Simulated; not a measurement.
# One crystal, many levels of theory: WTe2/WTe2/WTe2 (multilayer of trigonal-prismatic sheets), part 2 of 2

Wanted: a ladder of band gaps for WTe2/WTe2/WTe2 (multilayer of trigonal-prismatic sheets), from density functionals to G0W0.

Density functionals, hybrids and G0W0, plane waves, PAW. Known limits of the many-body steps: finite bands, screening cutoff and k mesh; no spin-orbit coupling in G0W0; screening cutoff under 40 eV in some runs.

So far. Step 3 (PBEsol+SOC on the 6×6×1 mesh): Over mesh and listed points the gap is 0.606 eV, from k = Γ to k = (0.200, 0.200, 0.000). The least direct gap found is 0.877 eV, at k = (0.333, 0.333, 0.000). On the 6×6×1 mesh alone the same run gives 0.731 eV, so that mesh misses an edge of PBEsol+SOC: 0.731 − 0.606 = +0.125 eV.

**5. G0W0@PBEsol, 9×9×1 mesh, 781 empty bands, screening to 70 eV**

G0W0 replaces the xc potential by a self-energy built once from the orbitals of the start. Levels are corrected in the window of bands that the input names, at points of the mesh.

This step: G0W0 on PBEsol, plane waves, PAW.

File input.yaml:

```yaml
crystal:
  lattice:
    - [3.4405640781, 0.0, 0.0]
    - [-1.720282039, 2.979615895, 0.0]
    - [0.0, 0.0, 57.3]
  atoms:
    - { symbol: W, position: [0.3333333333, 0.6666666667, 0.3832128411] }
    - { symbol: Te, position: [0.6666666667, 0.3333333333, 0.4151189316] }
    - { symbol: Te, position: [0.6666666667, 0.3333333333, 0.3513639983] }
    - { symbol: W, position: [0.6666666667, 0.3333333333, 0.5] }
    - { symbol: Te, position: [0.3333333333, 0.6666666667, 0.5318395953] }
    - { symbol: Te, position: [0.3333333333, 0.6666666667, 0.4681604047] }
    - { symbol: W, position: [0.3333333333, 0.6666666667, 0.6167871589] }
    - { symbol: Te, position: [0.6666666667, 0.3333333333, 0.6486360017] }
    - { symbol: Te, position: [0.6666666667, 0.3333333333, 0.5848810684] }
  periodic: [true, true, false]
kpoints:
  mp_grid: { grid: [9, 9, 1] }
hamiltonian:
  xc: pbesol
scf:
  occupations: { method: fixed }
  convergence: { dr2_threshold: 1.0e-10 }
gw:
  n_empty_bands: 781
  ecut_chi: 70.0
  qp_bands: [v3, c3]
  qp_kpoints: band_edges
  screening: { model: contour_deformation }
```

On the command line:

```sh
$ dft run input.yaml --threads 3 --pin off --max-ram 92160MiB --backend cuda --events-out ev --progress --plain --runs-dir out --devices 1 --max-vram 13GiB
```

Numbers of over 12 decimals in the logs are rounded to 6 here.

Log:

```text
GPUs: using 1 of 1 available (devices: 1).
[...]
GPU FFT provider: cuFFT
GPU libraries: cuBLAS 13.8.2, cuFFT 12.4.0, cuSOLVER 12.3.4
Crystal: 9 atoms, lattice volume = 587.414 Å³
Basis set: ecut = 420 eV, 11435 PW (Γ)
Bands: 83, of which v1, the nominal top of the filled ones, is band 69 counted from 1 (68 counted from 0)
Symmetry: 12 space group operations
[...]
k-points: 12 of 81 (time reversal used)
[...]
3    68     -5.3157   -17.8615     1.1270   -16.7022  0.7447    -5.3480    -5.3480  root
[...]
11    69     -4.5856   -17.5869     0.1457   -17.5486  0.7379    -4.4783    -4.4781  root
    11    70     -3.3930   -12.4004    -3.3601   -16.1491  0.7579    -3.0014    -3.0044  root
    11    71     -3.3347   -15.0074    -3.6821   -19.1950  0.7343    -2.8233    -2.8292  root
    11    72     -3.3209   -15.0050    -3.6919   -19.2138  0.7286    -2.7974    -2.8041  root
[key lines of the parts left out:]
SCF converged after 13 iterations
Free energy (F): -72179.359290 eV
Fermi energy:    -4.518360 eV
```

It took 3.4 min on 1 × NVIDIA H100 80GB HBM3 (shared by 6 runs) with 3 threads of AMD EPYC 7R13 (Zen 3), shared host; peak memory 4.8 GiB; 5.5 min of CPU time.

Numbers from this step:

- bands summed: 850
- plane waves in the screening matrix: 817
- G0W0 gap over the corrected points: 1.119 eV
- k of the valence top: 0, 0, 0
- k of the conduction bottom: 0.2222, 0.2222, 0
- starting gap on the mesh: 0.8358 eV
- Z at the valence top: 0.7474
- Z at the conduction bottom: 0.7488
- least direct G0W0 gap over the corrected points: 1.474 eV

Over 10 of 12 irreducible mesh points the G0W0 gap is 1.119 eV, from k = Γ to k = (0.222, 0.222, 0.000). The PBEsol gap of this run on the mesh is 0.836 eV. The two states that bound the G0W0 gap lie that far apart at the start, so the correction of the gap is 1.119 − 0.836 = +0.283 eV. The program's warnings for this run: eigensolver not converged.

**6. The ladder**

Each gap is the least one over the points named; times are wall times on shared hosts, not benchmarks. A G0W0 time includes the run's own self-consistent start. Runs with listed points see these and the mesh alone, so an edge that moves elsewhere is missed. Rows marked * are further runs, not shown as steps, whose inputs differ from the G0W0 step on the same start in the columns given; solver thresholds can differ too.

| level | mesh | files, cutoff | bands summed, screening | points | gap (eV) | valence top | conduction bottom | least direct gap (eV) | time |
| --- | --- | --- | --- | --- | --- | --- | --- | --- | --- |
| PBEsol | 6×6×1 | soft_2 PAW, 420 eV | - | mesh and path | 0.724 | Γ | (0.200, 0.200, 0.000) | 1.190 | 8.5 s |
| PBEsol+SOC | 6×6×1 | soft_2 PAW, 420 eV | - | mesh and listed points | 0.606 | Γ | (0.200, 0.200, 0.000) | 0.877 | 16 s |
| HSE06 | 6×6×1 | soft_2 PAW, 420 eV | - | mesh and listed points | 1.097 | Γ | (0.200, 0.200, 0.000) | 1.606 | 72 s |
| G0W0@PBEsol* | 9×9×1 | soft_2 PAW, 420 eV | 381, 38 eV | 10 of 12 irreducible mesh points | 1.054 | Γ | (0.222, 0.222, 0.000) | 1.418 | 2.2 min |
| G0W0@PBEsol | 9×9×1 | soft_2 PAW, 420 eV | 850, 70 eV | 10 of 12 irreducible mesh points | 1.119 | Γ | (0.222, 0.222, 0.000) | 1.474 | 3.4 min |

**7. Outcome**

```json
{
  "PBEsol, over mesh and path": "0.724 eV",
  "PBEsol+SOC, over mesh and listed points": "0.606 eV",
  "HSE06, over mesh and listed points": "1.097 eV",
  "G0W0@PBEsol (850 bands, 9×9×1), over 10 of 12 irreducible mesh points": "1.119 eV",
  "known limits": "finite bands, screening cutoff and k mesh; no spin-orbit coupling in G0W0; screening cutoff under 40 eV in some runs"
}
```

What this shows: The rows run from 0.606 eV (PBEsol+SOC) to 1.119 eV (G0W0@PBEsol (850 bands, 9×9×1)). They differ in mesh, bands and screening cutoff of G0W0 and the points over which the gap was sought as well as in level, so only pairs that share these are like for like. PBEsol+SOC against PBEsol: 0.606 − 0.724 = −0.118 eV, with the same mesh, set of files (read in its fully relativistic form for the spin-orbit run) and cutoff, and both edges at the same k points. The spin-orbit run sees mesh and listed points alone, so its gap is an upper bound: the coupling can move an edge off these points, the more so as this crystal has no centre of inversion, and the change over the zone, its sign included where it is small, is not known. HSE06 against PBEsol: 1.097 − 0.724 = +0.373 eV, with the same mesh, files and cutoff, and both edges at the same k points. G0W0@PBEsol (850 bands, 9×9×1) moves the gap of its own start on the mesh by 1.119 − 0.836 = +0.283 eV, between the same two levels. Over mesh and path, PBEsol puts the conduction bottom at k = (0.200, 0.200, 0.000), where no G0W0 correction was computed. The G0W0 gap over the whole zone is therefore not known from this run; at its settings it can only be equal to or under the 1.119 eV found, and no correction is carried over from another point. For the start itself the gap is 0.724 eV over mesh and path and 0.836 eV on the mesh of the G0W0 run, in runs that differ in mesh (6×6×1 and 9×9×1). What spin-orbit coupling does to the G0W0 levels was not computed, so no sum with the G0W0 gap is formed. For G0W0@PBEsol: from 381 bands and 38 eV to 850 bands and 70 eV the gap moves by 1.119 − 1.054 = +0.065 eV; bands and screening cutoff rise together, so their parts are not told apart. Two runs can't test a law of convergence, so the limit is not known. For G0W0@PBEsol (850 bands, 9×9×1): the program's warnings for this run: eigensolver not converged. The G0W0 runs are scalar-relativistic. No pair of G0W0 runs that differ in the mesh alone is shown (9×9×1 is a supercell whose nearest images lie 31 Å apart), so the error from the mesh is not known here. G0W0 is shown with one set of atomic data (soft_2 PAW), so the error from the files is not known here. A screening cutoff under 40 eV is crude: G0W0@PBEsol with 381 bands at 38 eV.

[Paths, hosts, dates, memory and timing lines, banners, echoed tables and standing remarks are left out of the program output.]

[Logs are printed without paths, hosts, clocks, repeated set-up lines and the standing remarks that a program may print on its own settings, such as how far it seeks lower states.]

[Runs of the session that timed out or met a known fault of the program may be left out.]

[Cells called generated may have been cut or substituted from an entry of the Crystallography Open Database or the Materials Project.]

[Hosts, paths, dates, database ids (printed as entryN), source tags and the programs' standing remarks are cut or masked in the printed files.]
